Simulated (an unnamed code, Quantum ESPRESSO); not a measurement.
# 1T-GeS2, 1 layer in a field-effect set-up, part 3 of 7

Aim: where the induced charge goes and how the bands change when 1T-GeS2, 1 layer is doped by a gate.

Quantum ESPRESSO 7.5; plane-wave DFT, PBE, PseudoDojo norm-conserving pseudopotentials; geometry by the unnamed code with PAW datasets.

So far. Step 3 (Ground state: neutral sheet, no gate): The run needed 13 iterations to bring the estimated error under 1e-07 Ry.

**6. Bands along a path: neutral sheet, no gate**

The density is frozen and the levels are solved along a path.

g0.bands.in reads:

```
&control
  prefix = 'g0.bands'
  outdir = './out'
  pseudo_dir = './pseudo'
  calculation = 'bands'
  tefield = .true.
  dipfield = .true.
/
&system
  ibrav = 0
  nat = 3
  ntyp = 2
  ecutwfc = 70
  ecutrho = 280
  occupations = 'smearing'
  smearing = 'fd'
  degauss = 0.004
  edir = 3
  emaxpos = 0.231812
  eopreg = 0.01
  eamp = 0.0
  nbnd = 19
/
&electrons
  conv_thr = 1e-07
  mixing_beta = 0.4
  electron_maxstep = 120
  mixing_mode = 'local-TF'
/
ATOMIC_SPECIES
  S   32.0600  S.dojo-sr-pbe-0.4.1-standard.upf
  Ge  72.6300  Ge.dojo-sr-pbe-0.4.1-standard.upf
CELL_PARAMETERS angstrom
  3.44532995904922 -0.00000000000000 0.00000000000000
  -1.72266497952461 2.98374326895623 0.00000000000000
  0.00000000000000 0.00000000000000 23.78885438200000
ATOMIC_POSITIONS crystal
  S   0.666666666667 0.333333333333 0.441298267569
  Ge  0.000000000000 0.000000000000 0.500000017654
  S   0.333333333333 0.666666666667 0.558701714776
K_POINTS crystal_b
4
  0.0000000000 0.0000000000 0.0000000000 14
  0.5000000000 0.0000000000 0.0000000000 14
  0.3333333333 0.3333333333 0.0000000000 14
  0.0000000000 0.0000000000 0.0000000000 1
```

Started as:

```
$ cp -r out/g0.save out/g0.bands.save
$ cp out/g0.xml out/g0.bands.xml
$ OMP_NUM_THREADS=1 mpirun -n 4 pw.x -nk 4 -in g0.bands.in > g0.bands.out
```

What it wrote:

```text
[banner, memory and clock lines left out]
Program PWSCF v.7.5 starts

          URL

     Presently no symmetry can be used with electric field

     Atomic positions and unit cell read from directory:
     ./out/g0.bands.save/

     G-vector sticks info

     bravais-lattice index     =            0
     lattice parameter (alat)  =       6.5107  a.u.
     unit-cell volume          =    1650.2981 (a.u.)^3
     number of atoms/cell      =            3
     number of atomic types    =            2
     number of electrons       =        26.00
     number of Kohn-Sham states=           19
     kinetic-energy cutoff     =      70.0000  Ry
     charge density cutoff     =     280.0000  Ry
     Exchange-correlation= PBE
                           (   1   4   3   4   0   0   0)

     celldm(1)=   6.510730  celldm(2)=   0.000000  celldm(3)=   0.000000
     celldm(4)=   0.000000  celldm(5)=   0.000000  celldm(6)=   0.000000

     crystal axes: (cart. coord. in units of alat)
               a(1) = (   1.000000  -0.000000   0.000000 )
               a(2) = (  -0.500000   0.866025   0.000000 )
               a(3) = (   0.000000   0.000000   6.904667 )

     reciprocal axes: (cart. coord. in units 2 pi/alat)
               b(1) = (  1.000000  0.577350 -0.000000 )
               b(2) = (  0.000000  1.154701 -0.000000 )
               b(3) = ( -0.000000 -0.000000  0.144830 )

     PseudoPot. # 1 for S  read from file:
     ./pseudo/S.dojo-sr-pbe-0.4.1-standard.upf
     Pseudo is Norm-conserving + core correction, Zval =  6.0
     Generated using ONCVPSP code by D. R. Hamann
     Using radial grid of 1146 points,  6 beta functions with:
                l(1) =   0
                l(2) =   0
                l(3) =   1
                l(4) =   1
                l(5) =   2
                l(6) =   2

     PseudoPot. # 2 for Ge read from file:
     ./pseudo/Ge.dojo-sr-pbe-0.4.1-standard.upf
     Pseudo is Norm-conserving + core correction, Zval = 14.0
     Generated using ONCVPSP code by D. R. Hamann
     Using radial grid of 1560 points,  6 beta functions with:
                l(1) =   0
                l(2) =   0
                l(3) =   1
                l(4) =   1
                l(5) =   2
                l(6) =   2

     atomic species   valence    mass     pseudopotential
     S                 6.00    32.06000     S ( 1.00)
     Ge               14.00    72.63000     Ge( 1.00)

     No symmetry found

   Cartesian axes

     site n.     atom                  positions (alat units)
         1        S      tau(   1) = (   0.5000000   0.2886751   3.0470174  )
         2        Ge     tau(   2) = (   0.0000000   0.0000000   3.4523334  )
         3        S      tau(   3) = (  -0.0000000   0.5773503   3.8576490  )

     number of k points=    43  Fermi-Dirac smearing, width (Ry)=  0.0040
                       cart. coord. in units 2pi/alat
        k(    1) = (   0.0000000   0.0000000   0.0000000), wk =   0.0465116
        k(    2) = (   0.0357143   0.0206197   0.0000000), wk =   0.0465116
        k(    3) = (   0.0714286   0.0412393   0.0000000), wk =   0.0465116
        k(    4) = (   0.1071429   0.0618590   0.0000000), wk =   0.0465116
        k(    5) = (   0.1428571   0.0824786   0.0000000), wk =   0.0465116
        k(    6) = (   0.1785714   0.1030983   0.0000000), wk =   0.0465116
        k(    7) = (   0.2142857   0.1237179   0.0000000), wk =   0.0465116
        k(    8) = (   0.2500000   0.1443376   0.0000000), wk =   0.0465116
        k(    9) = (   0.2857143   0.1649572   0.0000000), wk =   0.0465116
        k(   10) = (   0.3214286   0.1855769   0.0000000), wk =   0.0465116
        k(   11) = (   0.3571429   0.2061965   0.0000000), wk =   0.0465116
        k(   12) = (   0.3928571   0.2268162   0.0000000), wk =   0.0465116
        k(   13) = (   0.4285714   0.2474358   0.0000000), wk =   0.0465116
        k(   14) = (   0.4642857   0.2680555   0.0000000), wk =   0.0465116
        k(   15) = (   0.5000000   0.2886751   0.0000000), wk =   0.0465116
        k(   16) = (   0.4880952   0.3092948   0.0000000), wk =   0.0465116
        k(   17) = (   0.4761905   0.3299144   0.0000000), wk =   0.0465116
        k(   18) = (   0.4642857   0.3505341   0.0000000), wk =   0.0465116
        k(   19) = (   0.4523810   0.3711537   0.0000000), wk =   0.0465116
        k(   20) = (   0.4404762   0.3917734   0.0000000), wk =   0.0465116
        k(   21) = (   0.4285714   0.4123930   0.0000000), wk =   0.0465116
        k(   22) = (   0.4166667   0.4330127   0.0000000), wk =   0.0465116
        k(   23) = (   0.4047619   0.4536324   0.0000000), wk =   0.0465116
        k(   24) = (   0.3928571   0.4742520   0.0000000), wk =   0.0465116
        k(   25) = (   0.3809524   0.4948717   0.0000000), wk =   0.0465116
        k(   26) = (   0.3690476   0.5154913   0.0000000), wk =   0.0465116
        k(   27) = (   0.3571429   0.5361110   0.0000000), wk =   0.0465116
        k(   28) = (   0.3452381   0.5567306   0.0000000), wk =   0.0465116
        k(   29) = (   0.3333333   0.5773503   0.0000000), wk =   0.0465116
        k(   30) = (   0.3095238   0.5361110   0.0000000), wk =   0.0465116
        k(   31) = (   0.2857143   0.4948717   0.0000000), wk =   0.0465116
        k(   32) = (   0.2619048   0.4536324   0.0000000), wk =   0.0465116
        k(   33) = (   0.2380952   0.4123930   0.0000000), wk =   0.0465116
        k(   34) = (   0.2142857   0.3711537   0.0000000), wk =   0.0465116
        k(   35) = (   0.1904762   0.3299144   0.0000000), wk =   0.0465116
        k(   36) = (   0.1666667   0.2886751   0.0000000), wk =   0.0465116
        k(   37) = (   0.1428571   0.2474358   0.0000000), wk =   0.0465116
        k(   38) = (   0.1190476   0.2061965   0.0000000), wk =   0.0465116
        k(   39) = (   0.0952381   0.1649572   0.0000000), wk =   0.0465116
        k(   40) = (   0.0714286   0.1237179   0.0000000), wk =   0.0465116
        k(   41) = (   0.0476190   0.0824786   0.0000000), wk =   0.0465116
        k(   42) = (   0.0238095   0.0412393   0.0000000), wk =   0.0465116
        k(   43) = (   0.0000000   0.0000000   0.0000000), wk =   0.0465116

     Dense  grid:   130709 G-vectors     FFT dimensions: (  36,  36, 240)

     The potential is recalculated from file :
     ./out/g0.bands.save/charge-density

     Adding external electric field

     Computed dipole along edir(3) :
        Dipole               -0.0003 Ry au,         -0.0009 Debye
        Dipole field         -0.0000 Ry au,

        Potential amp.        0.0002 Ry
        Total length         44.5049 bohr

     Starting wfcs are   17 randomized atomic wfcs +    2 random wfcs

     Band Structure Calculation
[...]
k = 0.3571 0.2062 0.0000 ( 16307 PWs)   bands (ev):

   -27.7529 -27.7217 -27.7193 -27.7073 -27.6989 -16.2805 -14.7543 -10.4591
    -7.8545  -5.8446  -5.7028  -4.0093  -3.5425  -2.0205   1.7734   2.5893
     3.0746   3.6496   4.7185

          k = 0.3929 0.2268 0.0000 ( 16341 PWs)   bands (ev):

   -27.7547 -27.7229 -27.7185 -27.7064 -27.6974 -15.9945 -14.7343 -10.7765
    -8.0808  -5.8269  -5.8143  -4.0118  -3.5930  -2.2286   1.7030   2.5562
     3.1093   3.4492   5.1048

          k = 0.4286 0.2474 0.0000 ( 16315 PWs)   bands (ev):

   -27.7560 -27.7237 -27.7180 -27.7054 -27.6962 -15.7152 -14.7725 -11.0226
    -8.2616  -5.8950  -5.7779  -4.0306  -3.6312  -2.3826   1.6363   2.5860
     3.1262   3.2300   5.5469

          k = 0.4643 0.2681 0.0000 ( 16327 PWs)   bands (ev):

   -27.7569 -27.7242 -27.7178 -27.7048 -27.6954 -15.4718 -14.8622 -11.1766
    -8.3791  -5.9439  -5.7307  -4.0531  -3.6549  -2.4762   1.5895   2.6742
     3.0218   3.1332   6.0289

          k = 0.5000 0.2887 0.0000 ( 16348 PWs)   bands (ev):

   -27.7572 -27.7243 -27.7177 -27.7046 -27.6952 -15.3522 -14.9292 -11.2287
    -8.4199  -5.9602  -5.7115  -4.0632  -3.6630  -2.5074   1.5728   2.7733
     2.8818   3.1350   6.5025

          k = 0.4881 0.3093 0.0000 ( 16346 PWs)   bands (ev):

   -27.7570 -27.7243 -27.7179 -27.7046 -27.6952 -15.3483 -14.9259 -11.2314
    -8.4142  -5.9973  -5.7161  -4.0587  -3.6865  -2.4706   1.6116   2.7848
     2.8852   3.1214   6.5082

          k = 0.4762 0.3299 0.0000 ( 16324 PWs)   bands (ev):

   -27.7565 -27.7241 -27.7182 -27.7048 -27.6953 -15.3369 -14.9163 -11.2395
    -8.3974  -6.1014  -5.7308  -4.0472  -3.7530  -2.3663   1.7245   2.8163
     2.8954   3.0868   6.5250

          k = 0.4643 0.3505 0.0000 ( 16322 PWs)   bands (ev):

   -27.7557 -27.7238 -27.7188 -27.7052 -27.6953 -15.3179 -14.9007 -11.2536
    -8.3693  -6.2548  -5.7582  -4.0324  -3.8520  -2.2107   1.9021   2.8478
     2.9119   3.0594   6.5526

          k = 0.4524 0.3712 0.0000 ( 16320 PWs)   bands (ev):

   -27.7547 -27.7233 -27.7197 -27.7057 -27.6953 -15.2917 -14.8797 -11.2742
    -8.3301  -6.4375  -5.8025  -4.0175  -3.9685  -2.0246   2.1313   2.8290
     2.9340   3.1021   6.5900

          k = 0.4405 0.3918 0.0000 ( 16310 PWs)   bands (ev):

   -27.7533 -27.7228 -27.7208 -27.7063 -27.6955 -15.2586 -14.8541 -11.3021
    -8.2800  -6.6319  -5.8688  -4.0862  -4.0043  -1.8286   2.3975   2.7641
     2.9607   3.2246   6.6356

          k = 0.4286 0.4124 0.0000 ( 16298 PWs)   bands (ev):

   -27.7517 -27.7221 -27.7221 -27.7070 -27.6955 -15.2191 -14.8252 -11.3377
    -8.2192  -6.8241  -5.9619  -4.1903  -3.9941  -1.6411   2.6848   2.6925
     2.9909   3.4013   6.6870

          k = 0.4167 0.4330 0.0000 ( 16302 PWs)   bands (ev):

   -27.7500 -27.7236 -27.7213 -27.7078 -27.6957 -15.1739 -14.7946 -11.3811
    -8.1479  -7.0035  -6.0839  -4.2703  -3.9879  -1.4763   2.6333   2.9689
     3.0306   3.6249   6.7172

          k = 0.4048 0.4536 0.0000 ( 16296 PWs)   bands (ev):

   -27.7481 -27.7253 -27.7205 -27.7087 -27.6958 -15.1235 -14.7644 -11.4318
    -8.0665  -7.1627  -6.2330  -4.3212  -3.9869  -1.3434   2.5961   3.0435
     3.2659   3.8932   6.6910

          k = 0.3929 0.4743 0.0000 ( 16286 PWs)   bands (ev):

   -27.7461 -27.7270 -27.7195 -27.7096 -27.6959 -15.0690 -14.7373 -11.4877
    -7.9757  -7.2964  -6.4030  -4.3432  -3.9925  -1.2462   2.5854   3.0656
     3.5170   4.2030   6.5388

          k = 0.3810 0.4949 0.0000 ( 16258 PWs)   bands (ev):

   -27.7441 -27.7288 -27.7185 -27.7105 -27.6961 -15.0114 -14.7165 -11.5459
    -7.8764  -7.4016  -6.5855  -4.3401  -4.0062  -1.1831   2.6021   3.0748
     3.7211   4.5476   6.4350

          k = 0.3690 0.5155 0.0000 ( 16270 PWs)   bands (ev):

   -27.7421 -27.7307 -27.7175 -27.7116 -27.6962 -14.9517 -14.7059 -11.6014
    -7.7707  -7.4770  -6.7708  -4.3165  -4.0295  -1.1479   2.6441   3.0656
     3.8654   4.9137   6.3930

          k = 0.3571 0.5361 0.0000 ( 16254 PWs)   bands (ev):

   -27.7401 -27.7326 -27.7164 -27.7126 -27.6962 -14.8915 -14.7096 -11.6487
    -7.6631  -7.5231  -6.9472  -4.2770  -4.0637  -1.1326   2.7079   3.0324
     3.9507   5.2746   6.4006

          k = 0.3452 0.5567 0.0000 ( 16224 PWs)   bands (ev):

   -27.7381 -27.7344 -27.7154 -27.7135 -27.6962 -14.8321 -14.7315 -11.6813
    -7.5685  -7.5413  -7.0942  -4.2258  -4.1094  -1.1287   2.7892   2.9714
     3.9903   5.5669   6.3295

          k = 0.3333 0.5774 0.0000 ( 16227 PWs)   bands (ev):

   -27.7363 -27.7363 -27.7144 -27.7144 -27.6962 -14.7753 -14.7750 -11.6932
    -7.5341  -7.5341  -7.1596  -4.1666  -4.1663  -1.1288   2.8835   2.8838
     4.0007   5.6754   6.3821

          k = 0.3095 0.5361 0.0000 ( 16253 PWs)   bands (ev):

   -27.7397 -27.7329 -27.7162 -27.7128 -27.6962 -14.9329 -14.6756 -11.6389
    -7.7008  -7.4558  -6.9757  -4.3088  -4.0353  -1.1206   2.6536   3.0950
     3.9711   5.4832   6.0095

          k = 0.2857 0.4949 0.0000 ( 16255 PWs)   bands (ev):

   -27.7425 -27.7301 -27.7176 -27.7117 -27.6961 -15.1771 -14.6065 -11.4724
    -7.8729  -7.3159  -6.6625  -4.4690  -3.9054  -1.0867   2.4084   3.3077
     3.8863   5.2186   5.5381

          k = 0.2619 0.4536 0.0000 ( 16271 PWs)   bands (ev):

   -27.7446 -27.7279 -27.7187 -27.7112 -27.6962 -15.4819 -14.5794 -11.2067
    -7.9435  -7.1451  -6.3135  -4.6123  -3.7957  -1.0283   2.2041   3.4793
     3.7456   5.0115   5.0728

          k = 0.2381 0.4124 0.0000 ( 16275 PWs)   bands (ev):

   -27.7459 -27.7264 -27.7192 -27.7110 -27.6967 -15.8174 -14.5997 -10.8662
    -7.8923  -6.9756  -5.9471  -4.6968  -3.7213  -0.9561   2.0715   3.5529
     3.5609   4.6547   4.8923

          k = 0.2143 0.3712 0.0000 ( 16297 PWs)   bands (ev):

   -27.7464 -27.7256 -27.7192 -27.7109 -27.6979 -16.1592 -14.6656 -10.4788
    -7.7168  -6.8329  -5.5759  -4.6855  -3.6906  -0.8803   2.0158   3.3538
     3.4774   4.3078   4.8630

          k = 0.1905 0.3299 0.0000 ( 16305 PWs)   bands (ev):

   -27.7461 -27.7256 -27.7186 -27.7107 -27.6997 -16.4899 -14.7681 -10.0757
    -7.4252  -6.7160  -5.2136  -4.5657  -3.7022  -0.8048   2.0138   3.1531
     3.2578   4.0429   4.7457

          k = 0.1667 0.2887 0.0000 ( 16325 PWs)   bands (ev):

   -27.7454 -27.7265 -27.7176 -27.7104 -27.7020 -16.7978 -14.8944  -9.6945
    -7.0321  -6.5855  -4.8768  -4.3596  -3.7442  -0.7266   2.0109   2.9495
     2.9975   3.8471   4.4316

          k = 0.1429 0.2474 0.0000 ( 16363 PWs)   bands (ev):

   -27.7442 -27.7280 -27.7161 -27.7100 -27.7047 -17.0748 -15.0309  -9.3775
    -6.5556  -6.3811  -4.5883  -4.1105  -3.7933  -0.6395   1.9478   2.6022
     2.9072   3.6704   4.0923

          k = 0.1190 0.2062 0.0000 ( 16339 PWs)   bands (ev):

   -27.7428 -27.7300 -27.7143 -27.7096 -27.7072 -17.3155 -15.1652  -9.1556
    -6.0569  -6.0165  -4.3848  -3.8624  -3.8093  -0.5449   1.8172   2.2464
     2.8208   3.4535   3.7622

          k = 0.0952 0.1650 0.0000 ( 16347 PWs)   bands (ev):

   -27.7414 -27.7324 -27.7124 -27.7101 -27.7085 -17.5162 -15.2873  -9.0290
    -5.6090  -5.4401  -4.3033  -3.7502  -3.6498  -0.4704   1.6505   1.9151
     2.6081   3.2260   3.4558

          k = 0.0714 0.1237 0.0000 ( 16345 PWs)   bands (ev):

   -27.7401 -27.7346 -27.7118 -27.7107 -27.7083 -17.6745 -15.3894  -8.9713
    -5.0742  -4.8635  -4.3068  -3.6430  -3.4937  -0.4853   1.4560   1.6718
     2.2324   3.0666   3.1861

          k = 0.0476 0.0825 0.0000 ( 16343 PWs)   bands (ev):

   -27.7392 -27.7366 -27.7131 -27.7092 -27.7081 -17.7886 -15.4661  -8.9519
    -4.5148  -4.4109  -4.2621  -3.5425  -3.4049  -0.6524   1.1978   1.5813
     1.8768   2.9643   2.9696

          k = 0.0238 0.0412 0.0000 ( 16287 PWs)   bands (ev):

   -27.7384 -27.7378 -27.7138 -27.7082 -27.7080 -17.8574 -15.5135  -8.9485
    -4.3895  -4.0232  -3.9213  -3.4691  -3.3948  -0.8998   0.9076   1.6081
     1.6892   2.8228   2.9035

          k = 0.0000 0.0000 0.0000 ( 16337 PWs)   bands (ev):

   -27.7383 -27.7383 -27.7141 -27.7080 -27.7080 -17.8804 -15.5295  -8.9487
    -4.3968  -3.7812  -3.7812  -3.4367  -3.4367  -1.0240   0.7756   1.6371
     1.6371   2.7690   2.8829

     XML data file, pseudopotentials, collected wavefunctions

```

Numbers from this step:

```
valence top, on the run's zero       : -3.238 eV
conduction bottom, on the run's zero : -2.507 eV
gap by band count                    : 0.7309 eV
```

Band numbers count within the set of bands kept for display. Electronic bands along the path, in eV, zero at the highest filled level of the SCF mesh; v1 is the highest filled band, c1 the lowest empty one:

```csv
point,v4,v3,v2,v1,c1,c2,c3,c4
Γ,-0.53,-0.53,-0.19,-0.19,2.22,4.02,4.88,4.88
halfway,-2.18,-1.95,-0.86,-0.11,2.05,5.05,6.02,6.11
M,-2.71,-2.46,-0.82,-0.42,0.74,4.82,6.02,6.13
halfway,-3.76,-2.84,-1.02,-0.74,1.77,5.88,6.22,6.28
K,-4.29,-3.91,-0.92,-0.92,2.12,6.13,6.13,7.25
halfway,-3.34,-1.63,-1.11,-0.50,2.52,5.26,6.20,6.25
Γ,-0.53,-0.53,-0.19,-0.19,2.22,4.02,4.88,4.88
```

Along this path the valence top lies between Γ and M and the conduction bottom at M.

(Part 3 of 7 ends here.)

[Logs are printed without paths, hosts, clocks, repeated set-up lines and the standing remarks that a program may print on its own settings, such as how far it seeks lower states.]

[Hosts, paths, dates, database ids (printed as entryN), source tags and the programs' standing remarks are cut or masked in the printed files.]

[Maps of the electrostatic potential energy from the unnamed code leave out the sawtooth potential of an applied field or a dipole correction, so their vacuum need not be flat; planar profiles and work functions include it.]
